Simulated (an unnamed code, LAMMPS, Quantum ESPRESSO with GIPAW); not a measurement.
# 29Si and 17O NMR of a model of amorphous hafnium silicate, part 2 of 3

LAMMPS, the unnamed code and Quantum ESPRESSO with GIPAW; PBE.

So far: A classical quench; Relaxation by DFT.

**3. Electric field gradients**

Nuclei with spin above ½ feel the field gradient, which sets the width and offset of their lines. It is a ground-state property, so one SCF run gives it.

This step: DFT, PBE, plane waves, PAW, scalar-relativistic, field gradients; PAW set soft_1, on the relaxed atoms.

input.yaml

```yaml
crystal:
  lattice:
    - [7.96415791, -0.11316132, 0.2269021]
    - [-0.11316132, 7.64075718, -0.17794325]
    - [0.2269021, -0.17794325, 7.70125116]
  atoms:
    - { symbol: Hf, position: [0.26043697, 0.57678535, 0.80197082] }
    - { symbol: Hf, position: [0.40505698, 0.14506583, 0.09359566] }
[... 25 atom lines left out ...]
    - { symbol: O, position: [0.27324767, 0.94377451, 0.17709903] }
    - { symbol: O, position: [0.62155733, 0.84856263, 0.5994776] }
    - { symbol: O, position: [0.84743516, 0.22595071, 0.89545591] }
    - { symbol: O, position: [0.37053561, 0.41139756, 0.6318065] }
    - { symbol: O, position: [0.74946943, 0.66812061, 0.92053984] }
    - { symbol: O, position: [0.42245193, 0.64656998, 0.98300503] }
  symmetry: { detect: false }
kpoints:
  mp_grid: { grid: [2, 2, 2] }
scf:
  occupations: { method: fixed }
hamiltonian:
  xc: pbe
  pseudopotentials: { kind: paw, frozen_core: stored, paw: { folder: soft_1 } }
output:
  forces: true
  stress: true
  efg: { quadrupole_moments_barn: { Hf: 3.365, O: -0.02558 } }
  write_density: true
  write_potential: true
  elf: true
  volumetric_format: npy
```

Command:

```bash
$ dft run input.yaml --threads 4 --pin off --max-ram 16384MiB --backend cpu --events-out ev --progress --plain --runs-dir out
```

Log:

```text
[... set-up, SCF cycles and energies left out ...]
--- PAW observables at the nuclei: V_zz in 10²¹ V/m², potentials from the cell's mean, atoms counted from 1 ---
  atom   1  Hf V_zz =   +31.419057   η = 0.9128   by run symmetry: not_imposed   C_q = +2556.4222 MHz
            electrostatic potential = -14174.909154 V   contact ρ = none
  atom   2  Hf V_zz =   +11.684249   η = 0.3146   by run symmetry: not_imposed   C_q = +950.6929 MHz
            electrostatic potential = -14173.504379 V   contact ρ = none
  atom   3  Hf V_zz =   +39.492970   η = 0.7025   by run symmetry: not_imposed   C_q = +3213.3589 MHz
            electrostatic potential = -14174.657730 V   contact ρ = none
  atom   4  Si V_zz =    +3.360181   η = 0.9878   by run symmetry: not_imposed
            electrostatic potential = -1356.285348 V   contact ρ = none
  atom   5  Si V_zz =    +2.843983   η = 0.7306   by run symmetry: not_imposed
            electrostatic potential = -1356.318498 V   contact ρ = none
  atom   6  Si V_zz =    +4.008397   η = 0.6311   by run symmetry: not_imposed
            electrostatic potential = -1356.047181 V   contact ρ = none
  atom   7  Si V_zz =    +2.134029   η = 0.9131   by run symmetry: not_imposed
            electrostatic potential = -1355.634812 V   contact ρ = none
  atom   8  Si V_zz =    +2.453040   η = 0.2061   by run symmetry: not_imposed
            electrostatic potential = -1355.484302 V   contact ρ = none
  atom   9  Si V_zz =    +1.844566   η = 0.9517   by run symmetry: not_imposed
            electrostatic potential = -1354.942822 V   contact ρ = none
  atom  10  Si V_zz =    +1.566232   η = 0.9581   by run symmetry: not_imposed
            electrostatic potential = -1354.829832 V   contact ρ = none
  atom  11  Si V_zz =    -2.952851   η = 0.3843   by run symmetry: not_imposed
            electrostatic potential = -1355.750562 V   contact ρ = none
  atom  12  O  V_zz =    -6.816688   η = 0.7197   by run symmetry: not_imposed   C_q = +4.2163 MHz
            electrostatic potential = -619.429287 V   contact ρ = none
  atom  13  O  V_zz =    -5.457008   η = 0.8477   by run symmetry: not_imposed   C_q = +3.3753 MHz
            electrostatic potential = -619.981238 V   contact ρ = none
  atom  14  O  V_zz =    +6.150750   η = 0.2274   by run symmetry: not_imposed   C_q = -3.8044 MHz
            electrostatic potential = -620.189104 V   contact ρ = none
  atom  15  O  V_zz =    +4.819152   η = 0.3942   by run symmetry: not_imposed   C_q = -2.9807 MHz
            electrostatic potential = -621.394456 V   contact ρ = none
  atom  16  O  V_zz =   +10.523608   η = 0.1004   by run symmetry: not_imposed   C_q = -6.5091 MHz
            electrostatic potential = -620.195866 V   contact ρ = none
  atom  17  O  V_zz =   +10.999229   η = 0.1244   by run symmetry: not_imposed   C_q = -6.8033 MHz
            electrostatic potential = -619.408103 V   contact ρ = none
  atom  18  O  V_zz =    +6.448712   η = 0.3494   by run symmetry: not_imposed   C_q = -3.9887 MHz
            electrostatic potential = -621.440124 V   contact ρ = none
  atom  19  O  V_zz =    +6.967544   η = 0.2726   by run symmetry: not_imposed   C_q = -4.3096 MHz
            electrostatic potential = -620.616698 V   contact ρ = none
  atom  20  O  V_zz =    +7.719705   η = 0.9830   by run symmetry: not_imposed   C_q = -4.7748 MHz
            electrostatic potential = -620.006649 V   contact ρ = none
  atom  21  O  V_zz =    +5.639628   η = 0.1837   by run symmetry: not_imposed   C_q = -3.4882 MHz
            electrostatic potential = -621.136509 V   contact ρ = none
  atom  22  O  V_zz =    +6.060916   η = 0.3014   by run symmetry: not_imposed   C_q = -3.7488 MHz
            electrostatic potential = -621.254488 V   contact ρ = none
  atom  23  O  V_zz =    -7.904197   η = 0.8892   by run symmetry: not_imposed   C_q = +4.8889 MHz
            electrostatic potential = -619.492953 V   contact ρ = none
  atom  24  O  V_zz =   +11.097589   η = 0.1581   by run symmetry: not_imposed   C_q = -6.8641 MHz
            electrostatic potential = -620.458167 V   contact ρ = none
  atom  25  O  V_zz =    +8.633509   η = 0.7883   by run symmetry: not_imposed   C_q = -5.3400 MHz
            electrostatic potential = -619.192874 V   contact ρ = none
  atom  26  O  V_zz =   +10.332368   η = 0.2857   by run symmetry: not_imposed   C_q = -6.3908 MHz
            electrostatic potential = -619.920391 V   contact ρ = none
  atom  27  O  V_zz =    +8.262351   η = 0.7091   by run symmetry: not_imposed   C_q = -5.1104 MHz
            electrostatic potential = -619.811321 V   contact ρ = none
  atom  28  O  V_zz =    +7.470485   η = 0.4977   by run symmetry: not_imposed   C_q = -4.6207 MHz
            electrostatic potential = -620.270349 V   contact ρ = none
  atom  29  O  V_zz =    +6.004566   η = 0.6387   by run symmetry: not_imposed   C_q = -3.7140 MHz
            electrostatic potential = -621.309481 V   contact ρ = none
  atom  30  O  V_zz =   +11.408363   η = 0.0637   by run symmetry: not_imposed   C_q = -7.0563 MHz
            electrostatic potential = -619.941387 V   contact ρ = none
  atom  31  O  V_zz =    +5.148551   η = 0.0842   by run symmetry: not_imposed   C_q = -3.1845 MHz
            electrostatic potential = -620.836612 V   contact ρ = none
  atom  32  O  V_zz =   +10.052785   η = 0.0712   by run symmetry: not_imposed   C_q = -6.2179 MHz
            electrostatic potential = -620.456588 V   contact ρ = none
  atom  33  O  V_zz =    +6.611134   η = 0.0618   by run symmetry: not_imposed   C_q = -4.0891 MHz
            electrostatic potential = -621.252948 V   contact ρ = none
--- Band table (eV; the first three rows and the last of 8) ---
[...]
```

It took 26 s on 4 threads of Arm Neoverse V1, shared host; peak memory 1.7 GiB; 1.7 min of CPU time.

The largest coupling is 3213.4 MHz, on Hf3 (Hf[5]).

Electrostatic potential energy in the bc plane at fractional x = 0.260, with atoms of Hf and Si and O within 0.2 Å of it. With pseudopotentials it is smooth inside the atoms' cores, unlike the true potential.

Values in eV, 11 rows by 16 columns, each cell a mean:
```
  9   8   7   8   4  -6   0   4  -3  -7  -3   4   9  10  11  10
 10  10  10  10  10   9   5  -9 -24 -22 -25  -7   6  10  11  10
 10  10  10   9   9   8   4 -11 -25 -21 -25  -8 -10  -7   8  10
  9   8   3  -5  -6   2   4   2  -5  -9  -3  -2 -24 -22   4   9
  9   5 -14 -24 -23 -18   3   8   8   8   9  10   8   8  10  10
 10   5 -10 -24 -24 -10   5  10  11  11  11  11  11  11  11  11
 10   9   5  -9 -25 -14   6   9  10  11  11  11  10  10  10  11
 10  10   8 -10 -27 -18   2   5   8   6   6   9   7   7   7   7
 -9   6   4   4   2   1  -2   1   6   7   7   6   3   1 -21 -27
 -5   1  -2   0   0  -8  -4   5   8   9   9   7   5   3 -16 -22
  6   2   1   3 -16 -31 -24   6   8   8   8   9   9   9   9   8
```
Columns run along b (7.6 Å; values clipped at the 3rd and 97th percentile), rows up along c (7.7 Å). Atoms in or near the plane, at fractional coordinates: Hf at (0.58, 0.80), Si at (0.24, 0.55), O at (0.34, 0.03), O at (0.28, 0.34), O at (0.94, 0.18).

Valence density in the bc plane at fractional x = 0.260, with atoms of Hf and Si and O within 0.2 Å of it. It is the smooth field of the valence electrons, not physical close to the nuclei.

Ten steps, logarithmic in the rise over the least value, from '_' (0 e/Å³) to '@' (41 e/Å³), each cell a mean:
```
__________..--==--..______________________
____________......__..::::::..____________
__________________..--**##++::____________
__________________..++%%@@%%--......______
__________________..++%%@@##--::::::..____
________________....--++**==::--====--..__
________................::....--++++--..__
______..........::....______..::----::____
____......__........__________......______
____....______....________________________
________........__________________________
________..::::..__________________________
______..::====--..________________________
______..--++**==..______....______________
..____..--==++--..____..::::..________....
::..____..::::....____..::::..____..::--==
==..______........____........____..--++++
==..______..........______________..--++++
::....__....------..______________..::----
..______..::==++==::________________......
________..::++**==::______________________
```
Columns run along b (7.6 Å), rows up along c (7.7 Å). Atoms in or near the plane, at fractional coordinates: Hf at (0.58, 0.80), Si at (0.24, 0.55), O at (0.34, 0.03), O at (0.28, 0.34), O at (0.94, 0.18).

**4. Ground state in pw.x**

gipaw.x reads the ground state of pw.x, so the SCF is repeated there with files that carry the core reconstruction and a tight threshold.

A patched development version of Quantum ESPRESSO. The PAW files were made with ld1.x from the pslibrary 1.0.0 recipes, with GIPAW reconstruction switched on.

scf.in

```
&control
  calculation = 'scf'
  prefix = 'x'
  outdir = './tmp/'
  pseudo_dir = './'
/
&system
  ibrav = 0
  nat = 33
  ntyp = 3
  ecutwfc = 50
  ecutrho = 330
  nbnd = 100
  nosym = .true.
/
&electrons
  conv_thr = 1.0d-09
  mixing_beta = 0.7
  electron_maxstep = 100
/
ATOMIC_SPECIES
  Hf 178.490 Hf.pbe-spn-kjpaw_psl.1.0.0-gipaw.UPF
  Si 28.085 Si.pbe-n-kjpaw_psl.1.0.0-gipaw.UPF
  O 15.999 O.pbe-n-kjpaw_psl.1.0.0-gipaw.UPF
CELL_PARAMETERS angstrom
  7.96415791 -0.11316132 0.22690210
  -0.11316132 7.64075718 -0.17794325
  0.22690210 -0.17794325 7.70125116
ATOMIC_POSITIONS crystal
  Hf 0.26043697 0.57678535 0.80197082
  Hf 0.40505698 0.14506583 0.09359566
  Hf 0.73159002 0.94246679 0.38266755
  Si 0.59948063 0.62626115 0.06566564
  Si 0.45129643 0.93990066 0.67476943
  Si 0.93143722 0.72583564 0.84063814
  Si 0.27939890 0.24050478 0.54763883
  Si 0.12131980 0.79603893 0.19798084
  Si 0.13462429 0.40250358 0.21397017
  Si 0.77736260 0.27589437 0.09142034
  Si 0.92061670 0.12219605 0.71437899
  O 0.66204375 0.11412355 0.18451392
  O 0.23812918 0.33847426 0.03094496
  O 0.46140735 0.05930785 0.85994548
  O 1.02046822 0.57281217 0.72106467
  O 0.11560411 0.19024188 0.67117422
  O 0.93312700 0.35134226 0.20524896
  O 0.81377758 0.14358261 0.54709923
  O 0.96330673 0.87888305 0.30932041
  O 0.41091446 0.07898491 0.52088637
  O 0.29895981 0.79829527 0.68894668
  O 0.62534408 0.74154017 0.24151306
  O 0.61478802 0.40744504 0.09477156
  O 0.93148753 0.91793943 0.76426341
  O 0.23512707 0.27725011 0.34312229
  O 0.16556580 0.60626719 0.27734468
  O 0.07104963 0.73290514 0.99840479
  O 0.27324767 0.94377451 0.17709903
  O 0.62155733 0.84856263 0.59947760
  O 0.84743516 0.22595071 0.89545591
  O 0.37053561 0.41139756 0.63180650
  O 0.74946943 0.66812061 0.92053984
  O 0.42245193 0.64656998 0.98300503
K_POINTS automatic
  2 2 2 1 1 1
```

Command:

```bash
$ mpirun -np 4 pw.x -nk 2 -in scf.in > scf.out
```

Log:

```text
bravais-lattice index     =            0
     lattice parameter (alat)  =      15.0577  a.u.
     unit-cell volume          =    3157.5660 (a.u.)^3
     number of atoms/cell      =           33
     number of atomic types    =            3
     number of electrons       =       200.00
     number of Kohn-Sham states=          100
     kinetic-energy cutoff     =      50.0000  Ry
     charge density cutoff     =     330.0000  Ry
     scf convergence threshold =      1.0E-09
     mixing beta               =       0.7000
     number of iterations used =            8  plain     mixing
     Exchange-correlation= SLA-PW-PBX-PBC
                           (   1   4   3   4   0   0   0)
[...]
Hf               12.00   178.49000     Hf( 1.00)
     Si                4.00    28.08500     Si( 1.00)
     O                 6.00    15.99900     O ( 1.00)

     No symmetry found
[...]
number of k points=     4
[...]
Dense  grid:   319685 G-vectors     FFT dimensions: (  90,  90,  90)

     Smooth grid:   150811 G-vectors     FFT dimensions: (  72,  72,  72)

     Check: negative core charge=   -0.000002

     Initial potential from superposition of free atoms

     starting charge     199.9897, renormalised to     200.0000
     Starting wfcs are  150 randomized atomic wfcs

     Self-consistent Calculation

     iteration #  1     ecut=    50.00 Ry     beta= 0.70
     Davidson diagonalization with overlap
     ethr =  1.00E-02,  avg # of iterations =  2.0

     total energy              =   -3375.18323045 Ry
     estimated scf accuracy    <      11.69853213 Ry

     iteration #  2     ecut=    50.00 Ry     beta= 0.70
     Davidson diagonalization with overlap
     ethr =  5.85E-03,  avg # of iterations =  7.2

     total energy              =   -3382.11424984 Ry
     estimated scf accuracy    <       4.20037064 Ry

     iteration #  3     ecut=    50.00 Ry     beta= 0.70
     Davidson diagonalization with overlap
     ethr =  2.10E-03,  avg # of iterations =  2.0

     total energy              =   -3381.94514177 Ry
     estimated scf accuracy    <       1.21512798 Ry

     iteration #  4     ecut=    50.00 Ry     beta= 0.70
     Davidson diagonalization with overlap
     ethr =  6.08E-04,  avg # of iterations =  6.2

     total energy              =   -3382.76176276 Ry
     estimated scf accuracy    <       0.15426493 Ry

     iteration #  5     ecut=    50.00 Ry     beta= 0.70
     Davidson diagonalization with overlap
     ethr =  7.71E-05,  avg # of iterations =  6.8

     total energy              =   -3382.89804175 Ry
     estimated scf accuracy    <       0.03623578 Ry

     iteration #  6     ecut=    50.00 Ry     beta= 0.70
     Davidson diagonalization with overlap
     ethr =  1.81E-05,  avg # of iterations =  7.2

     total energy              =   -3382.88393562 Ry
     estimated scf accuracy    <       0.09171835 Ry

[...]
total energy              =   -3382.90077869 Ry
[...]
iteration # 27     ecut=    50.00 Ry     beta= 0.70
     Davidson diagonalization with overlap
     ethr =  6.09E-13,  avg # of iterations =  2.0

     total energy              =   -3382.90077868 Ry
     estimated scf accuracy    <          7.7E-09 Ry

     iteration # 28     ecut=    50.00 Ry     beta= 0.70
     Davidson diagonalization with overlap
     ethr =  6.09E-13,  avg # of iterations =  6.8

     total energy              =   -3382.90077868 Ry
     estimated scf accuracy    <          1.8E-09 Ry

     iteration # 29     ecut=    50.00 Ry     beta= 0.70
     Davidson diagonalization with overlap
     ethr =  6.09E-13,  avg # of iterations =  2.0

     End of self-consistent calculation
     [one-electron energies left out]

!    total energy              =   -3382.90077868 Ry
     total all-electron energy =    -98426.584966 Ry
     estimated scf accuracy    <          7.8E-10 Ry

     The total energy is the sum of the following terms:
     one-electron contribution =    -600.73430167 Ry
     hartree contribution      =     403.25608494 Ry
     xc contribution           =    -340.94703794 Ry
     ewald contribution        =    -626.64222550 Ry
     one-center paw contrib.   =   -2217.83329852 Ry

     convergence has been achieved in  29 iterations
[...]
JOB DONE.
```

Hardware: 4 MPI ranks.

[end of part 2 of 3]

[Banner, clock, file and message-heading lines were taken out of the pw.x and gipaw.x logs.]

[Logs are printed without paths, hosts, clocks, repeated set-up lines and the standing remarks that a program may print on its own settings, such as how far it seeks lower states.]

[Hosts, paths, dates, database ids (printed as entryN), source tags and the programs' standing remarks are cut or masked in the printed files.]

[Where a shifted k mesh is named, it is that of the shielding runs; field gradients and relaxations by the unnamed code can have run on the unshifted mesh.]

[This study's Quantum ESPRESSO runs used a patched development version (8.0dev).]
